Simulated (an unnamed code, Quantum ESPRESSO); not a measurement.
**Quantum ESPRESSO and the unnamed code on the carriers of BaCaS2 (invented, CuAu-ordered zincblende type)**

How far can the band-edge numbers of BaCaS2 (invented, CuAu-ordered zincblende type) be trusted? Compute them twice, with different programs.

Calculated with Quantum ESPRESSO 7.5 and the unnamed code; DFT PBE, scalar-relativistic, plane waves, SG15 norm-conserving pseudopotentials, in the first sound run; inputs show where later runs differ.

**1. Starting point**

The structure is tetragonal, space group P-4m2 (No. 115). Conventional cell: a = 4.746 Å, b = 4.746 Å, c = 6.548 Å, α = 90.00°, β = 90.00°, γ = 90.00°. Nearest to Ca lie 4 S at 2.76 Å. Nearest to Ba lie 4 S at 3.02 Å. Nearest to S lie 2 Ca at 2.76 Å and 2 Ba at 3.02 Å. Farther neighbours and most contacts between anions are not listed.

**2. Ground state, Quantum ESPRESSO**

The self-consistent density of the unstrained cell, on which its band runs build.

Contents of scf.in:

```
&CONTROL
  calculation = 'scf'
  prefix      = 'x'
  outdir      = './tmp'
  pseudo_dir  = './pseudo'
  tprnfor     = .true.
  tstress     = .true.
/
&SYSTEM
  ibrav       = 0
  nat         = 4
  ntyp        = 3
  ecutwfc     = 60.0
  occupations = 'fixed'
  nbnd        = 18
/
&ELECTRONS
  conv_thr         = 1.0d-12
  mixing_beta      = 0.7
  electron_maxstep = 100
/
ATOMIC_SPECIES
 Ca     40.0780  Ca.upf
 Ba    137.3270  Ba.upf
 S      32.0600  S.upf
CELL_PARAMETERS angstrom
     4.745840652    0.000000000    0.000000000
     0.000000000    4.745840652    0.000000000
     0.000000000    0.000000000    6.547623763
ATOMIC_POSITIONS crystal
 Ca     0.000000000   0.000000000   0.000000000
 Ba     0.500000000   0.500000000   0.500000000
 S      0.000000000   0.500000000   0.215389768
 S      0.500000000   0.000000000   0.784610232
K_POINTS automatic
 6 6 4 0 0 0
```

The run is started by

```bash
$ OMP_NUM_THREADS=1 mpirun -n 4 pw.x -nk 4 -in scf.in > scf.out
```

Output:

```text
Program PWSCF v.7.5

     This program is part of the open-source Quantum ESPRESSO suite
     for quantum simulation of materials; please cite
         "P. Giannozzi et al., J. Phys.:Condens. Matter 21 395502 (2009);
         "P. Giannozzi et al., J. Phys.:Condens. Matter 29 465901 (2017);
         "P. Giannozzi et al., J. Chem. Phys. 152 154105 (2020);
     in publications or presentations arising from this work. More details at

     Message from routine setup:
     using ibrav=0 with symmetry is DISCOURAGED, use correct ibrav instead

     G-vector sticks info
     --------------------
     sticks:   dense  smooth     PW     G-vecs:    dense   smooth      PW
     Sum        1541    1541    437                62529    62529    9597

     Using Slab Decomposition

     bravais-lattice index     =            0
     lattice parameter (alat)  =       8.9683  a.u.
     unit-cell volume          =     995.1914 (a.u.)^3
     number of atoms/cell      =            4
     number of atomic types    =            3
     number of electrons       =        32.00
     number of Kohn-Sham states=           18
     kinetic-energy cutoff     =      60.0000  Ry
     charge density cutoff     =     240.0000  Ry
     scf convergence threshold =      1.0E-12
     mixing beta               =       0.7000
     number of iterations used =            8  plain     mixing
     Exchange-correlation= PBE
                           (   1   4   3   4   0   0   0)

     celldm(1)=   8.968339  celldm(2)=   0.000000  celldm(3)=   0.000000
     celldm(4)=   0.000000  celldm(5)=   0.000000  celldm(6)=   0.000000

     crystal axes: (cart. coord. in units of alat)
               a(1) = (   1.000000   0.000000   0.000000 )
               a(2) = (   0.000000   1.000000   0.000000 )
               a(3) = (   0.000000   0.000000   1.379655 )

     reciprocal axes: (cart. coord. in units 2 pi/alat)
               b(1) = (  1.000000  0.000000  0.000000 )
               b(2) = (  0.000000  1.000000  0.000000 )
               b(3) = (  0.000000  0.000000  0.724819 )

     PseudoPot. # 1 for Ca read from file:
     ./pseudo/Ca.upf
     Pseudo is Norm-conserving, Zval = 10.0
     Using radial grid of  602 points,  6 beta functions with:
                l(1) =   0
                l(2) =   0
                l(3) =   1
                l(4) =   1
                l(5) =   2
                l(6) =   2

     PseudoPot. # 2 for Ba read from file:
     ./pseudo/Ba.upf
     Pseudo is Norm-conserving, Zval = 10.0
     Using radial grid of  602 points,  8 beta functions with:
                l(1) =   0
                l(2) =   0
                l(3) =   1
                l(4) =   1
                l(5) =   2
                l(6) =   2
                l(7) =   3
                l(8) =   3

     PseudoPot. # 3 for S  read from file:
     ./pseudo/S.upf
     Pseudo is Norm-conserving, Zval =  6.0
     Using radial grid of  602 points,  4 beta functions with:
                l(1) =   0
                l(2) =   0
                l(3) =   1
                l(4) =   1

     atomic species   valence    mass     pseudopotential
     Ca               10.00    40.07800     Ca( 1.00)
     Ba               10.00   137.32700     Ba( 1.00)
     S                 6.00    32.06000     S ( 1.00)

      8 Sym. Ops. (no inversion) found

   Cartesian axes

     site n.     atom                  positions (alat units)
         1        Ca     tau(   1) = (   0.0000000   0.0000000   0.0000000  )
         2        Ba     tau(   2) = (   0.5000000   0.5000000   0.6898276  )
         3        S      tau(   3) = (   0.0000000   0.5000000   0.2971636  )
         4        S      tau(   4) = (   0.5000000   0.0000000   1.0824916  )

     number of k points=    30
                       cart. coord. in units 2pi/alat
        k(    1) = (   0.0000000   0.0000000   0.0000000), wk =   0.0138889
        k(    2) = (   0.0000000   0.0000000   0.1812047), wk =   0.0277778
        k(    3) = (   0.0000000   0.0000000  -0.3624094), wk =   0.0138889
        k(    4) = (   0.0000000   0.1666667   0.0000000), wk =   0.0555556
        k(    5) = (   0.0000000   0.1666667   0.1812047), wk =   0.1111111
        k(    6) = (   0.0000000   0.1666667  -0.3624094), wk =   0.0555556
        k(    7) = (   0.0000000   0.3333333   0.0000000), wk =   0.0555556
        k(    8) = (   0.0000000   0.3333333   0.1812047), wk =   0.1111111
        k(    9) = (   0.0000000   0.3333333  -0.3624094), wk =   0.0555556
        k(   10) = (   0.0000000  -0.5000000   0.0000000), wk =   0.0277778
        k(   11) = (   0.0000000  -0.5000000   0.1812047), wk =   0.0555556
        k(   12) = (   0.0000000  -0.5000000  -0.3624094), wk =   0.0277778
        k(   13) = (   0.1666667   0.1666667   0.0000000), wk =   0.0555556
        k(   14) = (   0.1666667   0.1666667   0.1812047), wk =   0.1111111
        k(   15) = (   0.1666667   0.1666667  -0.3624094), wk =   0.0555556
        k(   16) = (   0.1666667   0.3333333   0.0000000), wk =   0.1111111
[...]
k(   23) = (   0.3333333   0.3333333   0.1812047), wk =   0.1111111
        k(   24) = (   0.3333333   0.3333333  -0.3624094), wk =   0.0555556
        k(   25) = (   0.3333333  -0.5000000   0.0000000), wk =   0.0555556
        k(   26) = (   0.3333333  -0.5000000   0.1812047), wk =   0.1111111
        k(   27) = (   0.3333333  -0.5000000  -0.3624094), wk =   0.0555556
        k(   28) = (  -0.5000000  -0.5000000   0.0000000), wk =   0.0138889
        k(   29) = (  -0.5000000  -0.5000000   0.1812047), wk =   0.0277778
        k(   30) = (  -0.5000000  -0.5000000  -0.3624094), wk =   0.0138889

     Dense  grid:    62529 G-vectors     FFT dimensions: (  45,  45,  64)

     Initial potential from superposition of free atoms

     starting charge      31.3836, renormalised to      32.0000
     Starting wfcs are random

     per-process dynamical memory:    58.3 Mb

     Self-consistent Calculation

     iteration #  1     ecut=    60.00 Ry     beta= 0.70
     Davidson diagonalization with overlap
     ethr =  1.00E-02,  avg # of iterations =  8.6

     total energy              =    -166.48353318 Ry
     estimated scf accuracy    <       0.39514566 Ry

     iteration #  2     ecut=    60.00 Ry     beta= 0.70
     Davidson diagonalization with overlap
     ethr =  1.23E-03,  avg # of iterations =  3.3

     total energy              =    -166.62118304 Ry
     estimated scf accuracy    <       0.20212209 Ry

     iteration #  3     ecut=    60.00 Ry     beta= 0.70
     Davidson diagonalization with overlap
     ethr =  6.32E-04,  avg # of iterations =  2.2

[...]
Davidson diagonalization with overlap
     ethr =  4.15E-08,  avg # of iterations =  4.8

     total energy              =    -166.66817765 Ry
     estimated scf accuracy    <       0.00000178 Ry

     iteration #  8     ecut=    60.00 Ry     beta= 0.70
     Davidson diagonalization with overlap
     ethr =  5.57E-09,  avg # of iterations =  4.5

     total energy              =    -166.66817858 Ry
     estimated scf accuracy    <       0.00000023 Ry

     iteration #  9     ecut=    60.00 Ry     beta= 0.70
     Davidson diagonalization with overlap
     ethr =  7.26E-10,  avg # of iterations =  4.4

     total energy              =    -166.66817869 Ry
     estimated scf accuracy    <          2.9E-09 Ry

     iteration # 10     ecut=    60.00 Ry     beta= 0.70
     Davidson diagonalization with overlap
     ethr =  9.22E-12,  avg # of iterations =  7.8

     total energy              =    -166.66817870 Ry
     estimated scf accuracy    <          1.1E-09 Ry

     iteration # 11     ecut=    60.00 Ry     beta= 0.70
     Davidson diagonalization with overlap
     ethr =  3.40E-12,  avg # of iterations =  2.4

     total energy              =    -166.66817870 Ry
     estimated scf accuracy    <          1.2E-10 Ry

     iteration # 12     ecut=    60.00 Ry     beta= 0.70
     Davidson diagonalization with overlap
     ethr =  3.64E-13,  avg # of iterations =  4.6

     total energy              =    -166.66817870 Ry
     estimated scf accuracy    <          7.8E-12 Ry

     iteration # 13     ecut=    60.00 Ry     beta= 0.70
     Davidson diagonalization with overlap
     ethr =  1.00E-13,  avg # of iterations =  3.1

     total energy              =    -166.66817870 Ry
     estimated scf accuracy    <          1.1E-12 Ry

     iteration # 14     ecut=    60.00 Ry     beta= 0.70
     Davidson diagonalization with overlap
     ethr =  1.00E-13,  avg # of iterations =  1.0

     End of self-consistent calculation

          k = 0.0000 0.0000 0.0000 (  7767 PWs)   bands (ev):

   -36.1379 -22.8040 -17.2160 -17.1317 -17.1317  -8.5171  -8.0659  -8.0659
    -7.0098  -6.1907   1.8383   2.4485   2.4485   2.5255   2.8662   2.8662
     5.8803   6.5094

          k = 0.0000 0.0000 0.1812 (  7787 PWs)   bands (ev):

   -36.1379 -22.8040 -17.2159 -17.1317 -17.1317  -8.5477  -8.0658  -8.0658
    -6.9168  -6.2468   1.8556   2.3428   2.4246   2.4246   2.8788   2.8788
     6.3442   6.6957

          k = 0.0000 0.0000-0.3624 (  7830 PWs)   bands (ev):

   -36.1379 -22.8040 -17.2158 -17.1317 -17.1317  -8.5763  -8.0657  -8.0657
    -6.8070  -6.3218   1.9106   2.1399   2.4023   2.4023   2.8898   2.8898
     6.9507   7.1417

          k = 0.0000 0.1667 0.0000 (  7798 PWs)   bands (ev):

   -36.1378 -22.8018 -17.2151 -17.1373 -17.1315  -8.5141  -8.1792  -8.0621
    -6.8873  -6.2047   1.9208   2.3127   2.4636   2.5541   2.8031   2.8534
     6.2960   6.5551

          k = 0.0000 0.1667 0.1812 (  7796 PWs)   bands (ev):

   -36.1378 -22.8018 -17.2150 -17.1373 -17.1315  -8.5386  -8.1746  -8.0620
    -6.8126  -6.2552   1.9368   2.2032   2.4420   2.5036   2.8359   2.8582
     6.6161   6.8486

          k = 0.0000 0.1667-0.3624 (  7822 PWs)   bands (ev):

   -36.1378 -22.8018 -17.2150 -17.1373 -17.1315  -8.5616  -8.1707  -8.0618
    -6.7218  -6.3226   1.9669   2.1054   2.4214   2.4276   2.8621   2.8760
     7.1390   7.2602

          k = 0.0000 0.3333 0.0000 (  7808 PWs)   bands (ev):

   -36.1376 -22.7975 -17.2131 -17.1484 -17.1311  -8.5535  -8.3098  -8.0545
    -6.6557  -6.2718   1.8715   2.3023   2.4926   2.5711   2.7560   2.8286
     6.7667   7.0871

          k = 0.0000 0.3333 0.1812 (  7790 PWs)   bands (ev):

   -36.1376 -22.7974 -17.2131 -17.1485 -17.1311  -8.5580  -8.3115  -8.0543
    -6.6165  -6.3050   1.9129   2.1594   2.4797   2.5927   2.8133   2.8295
     7.0785   7.2408

          k = 0.0000 0.3333-0.3624 (  7790 PWs)   bands (ev):

[...]
7.4494   7.5741

          k = 0.0000-0.5000 0.0000 (  7814 PWs)   bands (ev):

[...]
7.1415   7.3171

          k = 0.0000-0.5000 0.1812 (  7820 PWs)   bands (ev):

[...]
7.4362   7.4439

          k = 0.0000-0.5000-0.3624 (  7824 PWs)   bands (ev):

[...]
7.6268   7.8887

          k = 0.1667 0.1667 0.0000 (  7795 PWs)   bands (ev):

[...]
6.5731   6.6428

          k = 0.1667 0.1667 0.1812 (  7814 PWs)   bands (ev):

[...]
6.8077   6.9612

          k = 0.1667 0.1667-0.3624 (  7812 PWs)   bands (ev):

[...]
7.2849   7.3144

          k = 0.1667 0.3333 0.0000 (  7807 PWs)   bands (ev):

[...]
6.6985   7.1192

          k = 0.1667 0.3333 0.1812 (  7807 PWs)   bands (ev):

[...]
k = 0.1667 0.3333-0.3624 (  7818 PWs)   bands (ev):

[...]
k = 0.1667-0.5000 0.0000 (  7798 PWs)   bands (ev):

[...]
k = 0.1667-0.5000 0.1812 (  7808 PWs)   bands (ev):

[...]
k = 0.1667-0.5000-0.3624 (  7824 PWs)   bands (ev):

[...]
k = 0.3333 0.3333 0.0000 (  7814 PWs)   bands (ev):

[...]
k = 0.3333 0.3333 0.1812 (  7840 PWs)   bands (ev):

[...]
6.7825   6.9899

          k = 0.3333 0.3333-0.3624 (  7804 PWs)   bands (ev):

[...]
7.0539   7.0716

          k = 0.3333-0.5000 0.0000 (  7840 PWs)   bands (ev):

[...]
6.6599   6.8457

          k = 0.3333-0.5000 0.1812 (  7818 PWs)   bands (ev):

[...]
6.7589   6.8432

          k = 0.3333-0.5000-0.3624 (  7812 PWs)   bands (ev):

   -36.1372 -22.7888 -17.2093 -17.1535 -17.1475  -8.5721  -8.4982  -8.0922
    -6.3431  -6.3401   1.9148   2.1423   2.4716   2.6527   2.8533   2.9568
     6.8622   6.8893

          k =-0.5000-0.5000 0.0000 (  7840 PWs)   bands (ev):

   -36.1370 -22.7867 -17.2080 -17.1532 -17.1532  -8.5681  -8.5681  -8.0726
    -6.3094  -6.3094   1.5193   1.9208   2.5120   2.8607   2.8607   3.4116
     6.7429   6.7429

          k =-0.5000-0.5000 0.1812 (  7812 PWs)   bands (ev):

   -36.1370 -22.7867 -17.2081 -17.1532 -17.1532  -8.5666  -8.5666  -8.0756
    -6.3139  -6.3139   1.6420   2.1226   2.3514   2.8950   2.8950   3.1800
     6.6890   6.6890

          k =-0.5000-0.5000-0.3624 (  7816 PWs)   bands (ev):

   -36.1370 -22.7866 -17.2081 -17.1532 -17.1532  -8.5651  -8.5651  -8.0786
    -6.3185  -6.3185   1.8905   2.0658   2.5761   2.6957   2.9301   2.9301
     6.6351   6.6351

     highest occupied, lowest unoccupied level (ev):     3.4116    5.8803

!    total energy              =    -166.66817870 Ry
     estimated scf accuracy    <          1.8E-14 Ry

     The total energy is the sum of the following terms:
     one-electron contribution =     -66.78985375 Ry
     hartree contribution      =      40.98785544 Ry
     xc contribution           =     -26.80209379 Ry
     ewald contribution        =    -114.06408659 Ry

     convergence has been achieved in  14 iterations

     Forces acting on atoms (cartesian axes, Ry/au):

     atom    1 type  1   force =     0.00000000    0.00000000    0.00000000
     atom    2 type  2   force =     0.00000000    0.00000000    0.00000000
     atom    3 type  3   force =     0.00000000    0.00000000    0.00000731
     atom    4 type  3   force =     0.00000000    0.00000000   -0.00000731

     Total force =     0.000010     Total SCF correction =     0.000000

     Computing stress (Cartesian axis) and pressure

          total   stress  (Ry/bohr**3)                   (kbar)     P=       -0.05
  -0.00000030   0.00000000   0.00000000           -0.04        0.00        0.00
   0.00000000  -0.00000030   0.00000000            0.00       -0.04        0.00
   0.00000000   0.00000000  -0.00000047            0.00        0.00       -0.07

     Writing all to output data dir ./tmp/x.save/ :
     XML data file, charge density, pseudopotentials, collected wavefunctions

   JOB DONE.
```

It took 29 s on 4 MPI ranks of Intel Xeon Platinum 8375C at 2.90GHz (Ice Lake), shared host; peak memory 0.13 GiB.

This step gave:

| Item | Value |
| --- | --- |
| free energy | -2267.6361 eV |
| energy per atom | -566.9090 eV |
| volume per atom | 36.87 Å³ |
| pressure | -0.005 GPa |
| gap on the ground-state mesh | 2.469 eV |

At this level the gap is 2.47 eV on the k-mesh of the self-consistent run, which can miss the band edges.

(Continued in part 2 of 5.)

[Launcher and loader lines and one remark on files are left out of these logs.]

[Logs are printed without paths, hosts, clocks, repeated set-up lines and the standing remarks that a program may print on its own settings, such as how far it seeks lower states.]

[Hosts, paths, dates, database ids (printed as entryN), source tags and the programs' standing remarks are cut or masked in the printed files.]
